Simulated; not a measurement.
# SrVO3 (Pm-3m): how robust is the cRPA U?

Wanted: the sensitivity and cost of U and J for SrVO3 (Pm-3m).

Program: an electronic-structure code. Level of theory: constrained RPA on LDA, plane waves, PAW. Results are calculated unless marked as measured.

**1. Set-up**

It takes space group Pm-3m (No. 221, cubic). Conventional cell: a = 3.842 Å, b = 3.842 Å, c = 3.842 Å, α = 90.00°, β = 90.00°, γ = 90.00°. Nearest to Sr lie 12 O at 2.72 Å. V has 6 O at 1.92 Å nearest. Nearest to O lie 2 V at 1.92 Å and 4 Sr at 2.72 Å. Farther neighbours and most contacts between anions are not listed.

 The program's search for lower electronic states was switched off, so nothing shows that the state found is the lowest. The default PAW set here is soft_2. Its files were made with PBE.

**2. Base: V t2g, bands v1 to c2, 6×6×6 mesh, medium accuracy**

Constrained RPA screens the interaction with every transition except those inside the target bands, which a later many-body model would treat itself.

input.yaml

```yaml
crystal:
  lattice:
    - [0.0, -3.842, 0.0]
    - [0.0, 0.0, 3.842]
    - [-3.842, 0.0, 0.0]
  atoms:
    - { symbol: Sr, position: [0.0, 0.0, 0.0] }
    - { symbol: V, position: [0.5, 0.5, 0.5] }
    - { symbol: O, position: [0.5, 0.5, 0.0] }
    - { symbol: O, position: [0.5, 0.0, 0.5] }
    - { symbol: O, position: [0.0, 0.5, 0.5] }
kpoints:
  mp_grid: { grid: [6, 6, 6] }
hamiltonian:
  xc: lda
scf:
  occupations: { method: gaussian, width: 0.08 }
  n_extra_bands: 19
  max_iter: 150
  lower_state_search: "off"
output:
  crpa:
    kmesh: [6, 6, 6]
    target_bands: [v1, c2]
    projections: [{ species: V, l: d, shell: 3, orbitals: [dxz, dyz, dxy] }]
  local_orbitals:
    kmesh: [6, 6, 6]
    orbitals: [{ species: V, l: d, shell: 3, orbitals: [dxz, dyz, dxy] }]
    window: { bands: [v1, c2] }
    seedname: lo
```

On the command line:

```console
$ dft run input.yaml --threads 8 --pin off --max-ram 18432MiB --backend cpu --events-out ev --progress --plain --runs-dir out
```

Numbers of over 12 decimals in the logs are rounded to 6 here.

Output:

```text
scf.n_extra_bands = 19 over 21 filled bands (N_el = 41.0): the run solves 40 bands
Engine: dft, aarch64-unknown-linux-gnu
Pseudopotentials: kind: paw
Pseudopotential: Sr, paw, valence charge 10, recommended cutoff 420 eV (normal), Sr.paw
Pseudopotential: V, paw, valence charge 13, recommended cutoff 420 eV (normal), V.paw
Pseudopotential: O, paw, valence charge 6, recommended cutoff 420 eV (normal), O.paw
Functional definition: SPW92
  exchange = slater_x
  correlation = pw_c
Crystal: 5 atoms, lattice volume = 56.712 Å³
Basis set: ecut = 420 eV, 1141 PW (Γ)
Bands: 40, of which v1, the nominal top of the filled ones, is band 21 counted from 1 (20 counted from 0)
Symmetry: 48 space group operations
Space group: Pm-3m (ITA 221), of the structure as read, at distance tolerance 3.8e-5 Å
k-points: 20 of 216
Non-local potential: Sr, projectors of the file, l = 0: 3, l = 1: 2, l = 2: 2
Non-local potential: V, projectors of the file, l = 0: 3, l = 1: 2, l = 2: 3, l = 3: 1
Non-local potential: O, projectors of the file, l = 0: 2, l = 1: 2, l = 2: 1
PAW form: soft (Blöchl's): semilocal exchange-correlation on the pseudo side does not see the compensation charge
PAW frozen core: Sr, regenerated for the run's functional, and the local potential with it (the file was generated under x = pbe(κ = 0.804, μ = 0.219515), c = pbe(β = 0.066725))
PAW frozen core: V, regenerated for the run's functional, and the local potential with it (the file was generated under x = pbe(κ = 0.804, μ = 0.219515), c = pbe(β = 0.066725))
PAW frozen core: O, regenerated for the run's functional, and the local potential with it (the file was generated under x = pbe(κ = 0.804, μ = 0.219515), c = pbe(β = 0.066725))
PAW one-centre angular grid: Sr, 110 points (default); XC on 64 Gauss nodes
PAW one-centre angular grid: V, 590 points (default); XC on 64 Gauss nodes
PAW one-centre angular grid: O, 110 points (default); XC on 64 Gauss nodes
Initial density: superposition of atomic densities (neutral atoms: chi_scale 0, normalization atom), corrected by the library's trained network
Initial wavefunctions: pseudopotential atomic-orbital guess
Functional: x = slater, c = lda
SCF iter   1: F=—  HF=-7977.618127 eV  |F-HF|=—  |Δ(HF+E_count)|=         —  Δρ=1.97e-2  dr2=2.03e-1  ethr=1.77e-3  ⟨swp⟩=7.2  Hψ=3933  notcnv=0  defer=145
preconditioner: auto → Kerker (q_TF=auto, 2.585 Å⁻¹)  [metal: Δε(μ)=0.079 eV  Ē_g=18.991 eV  σ=0.080 eV  W_gap=0.47  n_scr=18 (ndim 8)  ℏωp=27.5 eV  f_vac=0.000  D(μ)=2.21/eV (n_scr^D=18)]
SCF iter   2: F=—  HF=-7977.587323 eV  |F-HF|=—  |Δ(HF+E_count)|=   3.08e-2  Δρ=1.09e-2  dr2=6.89e-2  ethr=4.95e-4  ⟨swp⟩=2.0  Hψ=1041  notcnv=0  defer=198
[...]
SCF 1 converged in 7 iterations: F = -7977.572971 eV  dr2 = 3.19e-8
[...]
NSCF: frozen V_eff on 23 k-points
NSCF: frozen V_eff on 20 k-points
[...]
cRPA screening: q 1/216
cRPA screening: q 2/216
cRPA screening: q 8/216 (q-point 3)
cRPA screening: q 14/216 (q-point 4)
cRPA screening: q 17/216 (q-point 8)
cRPA screening: q 29/216 (q-point 9)
cRPA screening: q 53/216 (q-point 10)
cRPA screening: q 65/216 (q-point 15)
cRPA screening: q 77/216 (q-point 16)
cRPA screening: q 89/216 (q-point 22)
[...]
cRPA screening: q 190/216 (q-point 87)
cRPA screening: q 198/216 (q-point 88)
cRPA screening: q 210/216 (q-point 94)
cRPA screening: q 216/216 (q-point 130)
SCF converged after 7 iterations
Free energy (F): -7977.572971 eV
Harris-Foulkes:  -7977.572971 eV  (|F-HF|=1.22e-8)
Internal energy: -7977.565519 eV  (E = F + TS)
E sigma→0 (E₀):  -7977.569245 eV
Entropy (-TS):   -0.007453 eV (-1.491 meV/atom)
Fermi energy:    12.038007 eV
--- Per-component energies (eV) ---
  E_band       = -231.196420
  E_kinetic    = 1105.387806
  E_local      = -2645.932663  (includes V_loc(G=0)·N_el)
  E_nonlocal   = 309.386943
  E_hartree    = 977.809728
  E_xc         = -520.774749
  E_vxc        = -609.483166  (∫ρ·V_xc dr)
  E_paw        = -4096.214508  (= ΣΔE_a)
  E_vpaw       = -346.179638  (= ΣTr[D̂ρ^β])
  E_aug_tail   = 0.007767  (compensation charges beyond the density's cutoff)
  E_ewald      = -3108.166893
  E_core_change = 0.931050  (= ΣΔE_core)
  E_smearing   = -0.007453  (= −TS)
  E_closure    = -0.000000  (closes the sum)
  Σ components = -7977.572971   (vs F -7977.572971, Δ=0.00e0)
--- Band table (eV; the first three rows and the last of 20) ---
  k-point 0: bands = [... 17 lower, 9.7046, 9.7046, 9.7046, 11.1121, 11.1121, 11.1121, 13.3996, 13.3996, ... 15 higher]
  k-point 1: bands = [... 17 lower, 8.9167, 9.5129, 9.5129, 11.1428, 11.7602, 11.7602, 13.4069, 14.1995, ... 15 higher]
  k-point 2: bands = [... 17 lower, 8.1559, 9.3231, 9.3231, 11.2056, 12.6857, 12.6857, 13.4161, 15.2789, ... 15 higher]
  k-point 19: bands = [... 17 lower, 10.0868, 10.0868, 10.0868, 13.6538, 13.6538, 13.6538, 17.2868, 17.2868, ... 15 higher]
--- cRPA (band scheme, projected local orbitals): target bands 21..23 (1-based), 3 Wannier function(s), 6×6×6 mesh, 46 bands' worth read of 51 solved, ecut_chi 136.0 eV, v(q+G=0) probe_charge, pair densities all_electron ---
  bands read: the sum over 46 bands ends inside a degenerate multiplet in 18 slots, whose members it reads at an even weight; the widest, k=0: bands 45 to 47 (counted from 1) at 2/3 each
  χ-basis size per q: N_G = 196..216
  window electrons = 1.0000, filled by tetrahedron_uncorrected; constrained ε̄⁻¹(q = 0, 0) head = 0.168287; min gauge Gram eig = 0.7077
  Kanamori averages over each shell's own Wannier functions (sites counted from 0, functions from 1):
    Site 1, 3D, 3 of 5 d orbitals (Wannier functions 1, 2, 3; wannier90's mr 2, 3, 5):
      screened: U = 3.1970 eV, U' = 2.3449 eV, J = 0.4069 eV
      screened, to within: U = 4.8e-3 eV, U' = 4.8e-3 eV, J = 6.5e-4 eV
      bare: V = 16.1051 eV, V' = 14.9196 eV, J = 0.5543 eV
  Hermiticity witness max|P − P†| over intra, direct and exchange elements: 7.11e-15 eV (screened), 1.13e-19 eV (bare)
  Reality witness max|Im| over intra, direct and exchange elements: 1.47e-19 eV (screened), 7.42e-19 eV (bare)
```

Run time: 87 s. Hardware: 8 threads of Arm Neoverse V1, shared host; peak memory 0.78 GiB; 10 min of CPU time.

This step gave:

```
U                                                 : 3.197 eV
U prime (inter-orbital)                           : 2.345 eV
J                                                 : 0.4069 eV
bare V                                            : 16.11 eV
bare J                                            : 0.5543 eV
stated bound on U                                 : 0.004778 eV
U over bare V                                     : 0.1985
electrons in the window                           : 1.0000
head of the constrained inverse dielectric matrix : 0.1683
least eigenvalue of the projection's overlap      : 0.7077
target functions                                  : 3
bands in the sums                                 : 46
r.m.s. miss of the model bands                    : 0.003413 eV
width of the target bands                         : 2.542 eV
weight of the projected orbitals in the window    : 0.7812
```

On the V t2g shell, screening brings the on-site interaction from 16.1 eV down to U = 3.20 eV.

**3. Changed: 4×4×4 mesh**

input.yaml, the sections that differ from step 2:

```yaml
output:
  crpa:
    kmesh: [4, 4, 4]
    target_bands: [v1, c2]
    projections: [{ species: V, l: d, shell: 3, orbitals: [dxz, dyz, dxy] }]
# crystal, kpoints, hamiltonian, scf: as in step 2
```

Output:

```text
[...]
Crystal: 5 atoms, lattice volume = 56.712 Å³
Basis set: ecut = 420 eV, 1141 PW (Γ)
Bands: 40, of which v1, the nominal top of the filled ones, is band 21 counted from 1 (20 counted from 0)
Symmetry: 48 space group operations
[...]
k-points: 20 of 216
[...]
SCF iter   1: F=—  HF=-7977.618127 eV  |F-HF|=—  |Δ(HF+E_count)|=         —  Δρ=1.97e-2  dr2=2.03e-1  ethr=1.77e-3  ⟨swp⟩=7.2  Hψ=3933  notcnv=0  defer=145
[...]
SCF iter   7: F=-7977.572971 eV  HF=-7977.572971 eV  |F-HF|=1.22e-8  |Δ(HF+E_count)|=   1.68e-6  Δρ=9.96e-6  dr2=3.19e-8  ethr=2.44e-10  ⟨swp⟩=10.2  Hψ=4560  notcnv=0
SCF 1 converged in 7 iterations: F = -7977.572971 eV  dr2 = 3.19e-8
[...]
NSCF: frozen V_eff on 10 k-points
[...]
cRPA screening: q 1/64
cRPA screening: q 2/64
cRPA screening: q 8/64 (q-point 3)
cRPA screening: q 11/64 (q-point 6)
cRPA screening: q 23/64 (q-point 7)
cRPA screening: q 35/64 (q-point 11)
cRPA screening: q 38/64 (q-point 22)
cRPA screening: q 46/64 (q-point 23)
cRPA screening: q 58/64 (q-point 27)
cRPA screening: q 64/64 (q-point 43)
SCF converged after 7 iterations
Free energy (F): -7977.572971 eV
[...]
Internal energy: -7977.565519 eV  (E = F + TS)
E sigma→0 (E₀):  -7977.569245 eV
Entropy (-TS):   -0.007453 eV (-1.491 meV/atom)
Fermi energy:    12.038007 eV
[...]
--- Band table (eV; the first three rows and the last of 20) ---
  k-point 0: bands = [... 17 lower, 9.7046, 9.7046, 9.7046, 11.1121, 11.1121, 11.1121, 13.3996, 13.3996, ... 15 higher]
  k-point 1: bands = [... 17 lower, 8.9167, 9.5129, 9.5129, 11.1428, 11.7602, 11.7602, 13.4069, 14.1995, ... 15 higher]
  k-point 2: bands = [... 17 lower, 8.1559, 9.3231, 9.3231, 11.2056, 12.6857, 12.6857, 13.4161, 15.2789, ... 15 higher]
  k-point 19: bands = [... 17 lower, 10.0868, 10.0868, 10.0868, 13.6538, 13.6538, 13.6538, 17.2868, 17.2868, ... 15 higher]
[...]
χ-basis size per q: N_G = 196..216
[...]
Site 1, 3D, 3 of 5 d orbitals (Wannier functions 1, 2, 3; wannier90's mr 2, 3, 5):
      screened: U = 3.2027 eV, U' = 2.3472 eV, J = 0.4082 eV
      screened, to within: U = 4.8e-3 eV, U' = 4.8e-3 eV, J = 6.6e-4 eV
      bare: V = 16.1696 eV, V' = 14.9806 eV, J = 0.5562 eV
[...]
```

Elapsed: 16 s, on 8 threads; peak memory 0.58 GiB.

Numbers from this step:

| Item | Value |
| --- | --- |
| U | 3.203 eV |
| U prime (inter-orbital) | 2.347 eV |
| J | 0.4082 eV |
| bare V | 16.17 eV |
| bare J | 0.5562 eV |
| stated bound on U | 0.004746 eV |
| U over bare V | 0.1981 |
| electrons in the window | 1.0000 |
| head of the constrained inverse dielectric matrix | 0.1594 |
| least eigenvalue of the projection's overlap | 0.7077 |
| target functions | 3 |
| bands in the sums | 46 |
| width of the target bands | 2.542 eV |
| weight of the projected orbitals in the window | 0.7812 |

On the V t2g shell, screening brings the on-site interaction from 16.2 eV down to U = 3.20 eV.

**4. Changed: 8×8×8 mesh**

input.yaml, as its differences from that of step 3:

```diff
@@ -22,3 +22,3 @@
   crpa:
-    kmesh: [4, 4, 4]
+    kmesh: [8, 8, 8]
     target_bands: [v1, c2]
```

Output:

```text
[...]
Crystal: 5 atoms, lattice volume = 56.712 Å³
Basis set: ecut = 420 eV, 1141 PW (Γ)
Bands: 40, of which v1, the nominal top of the filled ones, is band 21 counted from 1 (20 counted from 0)
Symmetry: 48 space group operations
[...]
k-points: 20 of 216
[...]
k-point 19: bands = [... 17 lower, 10.0868, 10.0868, 10.0868, 13.6538, 13.6538, 13.6538, 17.2868, 17.2868, ... 15 higher]
[...]
χ-basis size per q: N_G = 193..216
[...]
Site 1, 3D, 3 of 5 d orbitals (Wannier functions 1, 2, 3; wannier90's mr 2, 3, 5):
      screened: U = 3.2037 eV, U' = 2.3517 eV, J = 0.4068 eV
      screened, to within: U = 4.9e-3 eV, U' = 4.9e-3 eV, J = 6.5e-4 eV
      bare: V = 16.0950 eV, V' = 14.9099 eV, J = 0.5541 eV
[...]
[key lines of the parts left out:]
SCF converged after 7 iterations
Free energy (F): -7977.572971 eV
Fermi energy:    12.038007 eV
```

Wall time 6.3 min (8 threads); peak memory 1.1 GiB.

Numbers from this step:

```yaml
u: 3.204 eV
u_prime_inter_orbital: 2.352 eV
j: 0.4068 eV
bare_v: 16.10 eV
bare_j: 0.5541 eV
stated_bound_on_u: 0.004852 eV
u_over_bare_v: 0.1990
electrons_in_the_window: 1.0000
head_of_the_constrained_inverse_dielectric_matrix: 0.1717
least_eigenvalue_of_the_projection_s_overlap: 0.7077
target_functions: 3
bands_in_the_sums: 46
width_of_the_target_bands: 2.542 eV
weight_of_the_projected_orbitals_in_the_window: 0.7812
```

On the V t2g shell, screening brings the on-site interaction from 16.1 eV down to U = 3.20 eV.

**5. Changed: sums over states**

input.yaml, as its differences from that of step 4:

```diff
@@ -22,4 +22,7 @@
   crpa:
-    kmesh: [8, 8, 8]
+    kmesh: [6, 6, 6]
     target_bands: [v1, c2]
     projections: [{ species: V, l: d, shell: 3, orbitals: [dxz, dyz, dxy] }]
+    accuracy: sum_over_states
+    n_empty_bands: 84
+    ecut_chi: 70
```

Output:

```text
[...]
Crystal: 5 atoms, lattice volume = 56.712 Å³
Basis set: ecut = 420 eV, 1141 PW (Γ)
Bands: 40, of which v1, the nominal top of the filled ones, is band 21 counted from 1 (20 counted from 0)
Symmetry: 48 space group operations
[...]
k-points: 20 of 216
[...]
χ-basis size per q: N_G = 70..88
[...]
U and J over all bands: no bound (output.crpa.accuracy: sum_over_states); those below are of the sums over the bands read on the sphere of ecut_chi, with what the atoms add
[...]
Site 1, 3D, 3 of 5 d orbitals (Wannier functions 1, 2, 3; wannier90's mr 2, 3, 5):
      screened: U = 3.3401 eV, U' = 2.3731 eV, J = 0.4653 eV
      bare: V = 16.1051 eV, V' = 14.9196 eV, J = 0.5543 eV
[...]
[key lines of the parts left out:]
SCF converged after 7 iterations
Free energy (F): -7977.572971 eV
Fermi energy:    12.038007 eV
```

The job ended after 16 s (8 threads; peak memory 0.98 GiB; 91 s of CPU time).

This variant gives U = 3.34 eV against 3.20 eV. It is a finite sum over empty states with no bound on its error and stays out of the table below.

**6. Changed: sums over states on smooth products**

input.yaml, as its differences from that of step 5:

```diff
@@ -26,3 +26,4 @@
     accuracy: sum_over_states
-    n_empty_bands: 84
-    ecut_chi: 70
+    pair_densities: pseudo
+    n_empty_bands: 42
+    ecut_chi: 136
```

Output:

```text
[...]
Crystal: 5 atoms, lattice volume = 56.712 Å³
Basis set: ecut = 420 eV, 1141 PW (Γ)
Bands: 40, of which v1, the nominal top of the filled ones, is band 21 counted from 1 (20 counted from 0)
Symmetry: 48 space group operations
[...]
k-points: 20 of 216
[...]
k-point 19: bands = [... 17 lower, 10.0868, 10.0868, 10.0868, 13.6538, 13.6538, 13.6538, 17.2868, 17.2868, ... 15 higher]
[...]
χ-basis size per q: N_G = 196..216
[...]
Site 1, 3D, 3 of 5 d orbitals (Wannier functions 1, 2, 3; wannier90's mr 2, 3, 5):
      screened: U = 3.3882 eV, U' = 2.3498 eV, J = 0.5013 eV
      bare: V = 16.1051 eV, V' = 14.9196 eV, J = 0.5543 eV
[...]
[key lines of the parts left out:]
SCF converged after 7 iterations
Free energy (F): -7977.572971 eV
Fermi energy:    12.038007 eV
```

Elapsed: 13 s, on 8 threads; peak memory 0.65 GiB.

This variant gives U = 3.39 eV against 3.20 eV. It is a finite sum over empty states with no bound on its error and stays out of the table below.

**7. Changed: potentials**

input.yaml, as its differences from that of step 6:

```diff
@@ -15,2 +15,3 @@
   xc: lda
+  pseudopotentials: { kind: paw, source: dft }
 scf:
@@ -25,5 +26 @@
     projections: [{ species: V, l: d, shell: 3, orbitals: [dxz, dyz, dxy] }]
-    accuracy: sum_over_states
-    pair_densities: pseudo
-    n_empty_bands: 42
-    ecut_chi: 136
```

Output:

```text
[...]
Crystal: 5 atoms, lattice volume = 56.712 Å³
Basis set: ecut = 930 eV, 3743 PW (Γ)
Bands: 40, of which v1, the nominal top of the filled ones, is band 21 counted from 1 (20 counted from 0)
Symmetry: 48 space group operations
[...]
k-points: 20 of 216
[...]
k-point 19: bands = [... 17 lower, 10.1079, 10.1079, 10.1079, 13.6750, 13.6750, 13.6750, 17.3023, 17.3023, ... 15 higher]
[...]
χ-basis size per q: N_G = 196..216
[...]
Site 1, 3D, 3 of 5 d orbitals (Wannier functions 1, 2, 3; wannier90's mr 2, 3, 5):
      screened: U = 3.1945 eV, U' = 2.3451 eV, J = 0.4060 eV
      screened, to within: U = 5.9e-3 eV, U' = 5.9e-3 eV, J = 6.3e-4 eV
      bare: V = 16.0956 eV, V' = 14.9114 eV, J = 0.5544 eV
[...]
[key lines of the parts left out:]
SCF converged after 8 iterations
Free energy (F): -7978.169140 eV
Fermi energy:    12.054005 eV
```

Run time: 3.7 min. Hardware: 8 threads; peak memory 1.6 GiB.

This step gave:

```yaml
u: 3.194 eV
u_prime_inter_orbital: 2.345 eV
j: 0.4060 eV
bare_v: 16.10 eV
bare_j: 0.5544 eV
stated_bound_on_u: 0.005801 eV
u_over_bare_v: 0.1985
electrons_in_the_window: 1.0000
head_of_the_constrained_inverse_dielectric_matrix: 0.1682
least_eigenvalue_of_the_projection_s_overlap: 0.7076
target_functions: 3
bands_in_the_sums: 46
width_of_the_target_bands: 2.549 eV
weight_of_the_projected_orbitals_in_the_window: 0.7812
```

On the V t2g shell, screening brings the on-site interaction from 16.1 eV down to U = 3.19 eV.

**8. Changed: volume +6 %**

The cell differs from the one that the last finished run ended in (a 3.842 → 3.917 Å, b 3.842 → 3.917 Å, c 3.842 → 3.917 Å).

input.yaml, as its differences from that of step 7:

```diff
@@ -2,5 +2,5 @@
   lattice:
-    - [0.0, -3.842, 0.0]
-    - [0.0, 0.0, 3.842]
-    - [-3.842, 0.0, 0.0]
+    - [0.0, -3.9173524637, 0.0]
+    - [0.0, 0.0, 3.9173524637]
+    - [-3.9173524637, 0.0, 0.0]
   atoms:
@@ -15,3 +15,2 @@
   xc: lda
-  pseudopotentials: { kind: paw, source: dft }
 scf:
@@ -26 +25,6 @@
     projections: [{ species: V, l: d, shell: 3, orbitals: [dxz, dyz, dxy] }]
+  local_orbitals:
+    kmesh: [6, 6, 6]
+    orbitals: [{ species: V, l: d, shell: 3, orbitals: [dxz, dyz, dxy] }]
+    window: { bands: [v1, c2] }
+    seedname: lo
```

Output:

```text
[...]
Crystal: 5 atoms, lattice volume = 60.114 Å³
Basis set: ecut = 420 eV, 1189 PW (Γ)
Bands: 40, of which v1, the nominal top of the filled ones, is band 21 counted from 1 (20 counted from 0)
Symmetry: 48 space group operations
[...]
k-points: 20 of 216
[...]
k-point 19: bands = [... 17 lower, 9.2493, 9.2493, 9.2493, 12.5177, 12.5177, 12.5177, 16.1571, 16.1571, ... 15 higher]
[...]
χ-basis size per q: N_G = 203..228
[...]
Site 1, 3D, 3 of 5 d orbitals (Wannier functions 1, 2, 3; wannier90's mr 2, 3, 5):
      screened: U = 3.0909 eV, U' = 2.2392 eV, J = 0.4056 eV
      screened, to within: U = 4.9e-3 eV, U' = 4.9e-3 eV, J = 6.8e-4 eV
      bare: V = 16.1311 eV, V' = 14.9414 eV, J = 0.5564 eV
[...]
[key lines of the parts left out:]
SCF converged after 7 iterations
Free energy (F): -7977.252818 eV
Fermi energy:    11.051726 eV
```

Wall time 79 s (8 threads); peak memory 0.82 GiB; 9.1 min of CPU time.

This step gave:

* U: 3.091 eV
* U prime (inter-orbital): 2.239 eV
* J: 0.4056 eV
* bare V: 16.13 eV
* bare J: 0.5564 eV
* stated bound on U: 0.004859 eV
* U over bare V: 0.1916
* electrons in the window: 1.0000
* head of the constrained inverse dielectric matrix: 0.1634
* least eigenvalue of the projection's overlap: 0.7113
* target functions: 3
* bands in the sums: 46
* r.m.s. miss of the model bands: 0.003100 eV
* width of the target bands: 2.306 eV
* weight of the projected orbitals in the window: 0.7843

On the V t2g shell, screening brings the on-site interaction from 16.1 eV down to U = 3.09 eV.

(Continued in part 2 of 2.)

[Paths, hosts, dates, memory and timing lines, banners, echoed tables and standing remarks are left out of the program output.]

[Logs are printed without paths, hosts, clocks, repeated set-up lines and the standing remarks that a program may print on its own settings, such as how far it seeks lower states.]

[Runs of the session that timed out or met a known fault of the program may be left out.]

[Hosts, paths, dates, database ids (printed as entryN), source tags and the programs' standing remarks are cut or masked in the printed files.]
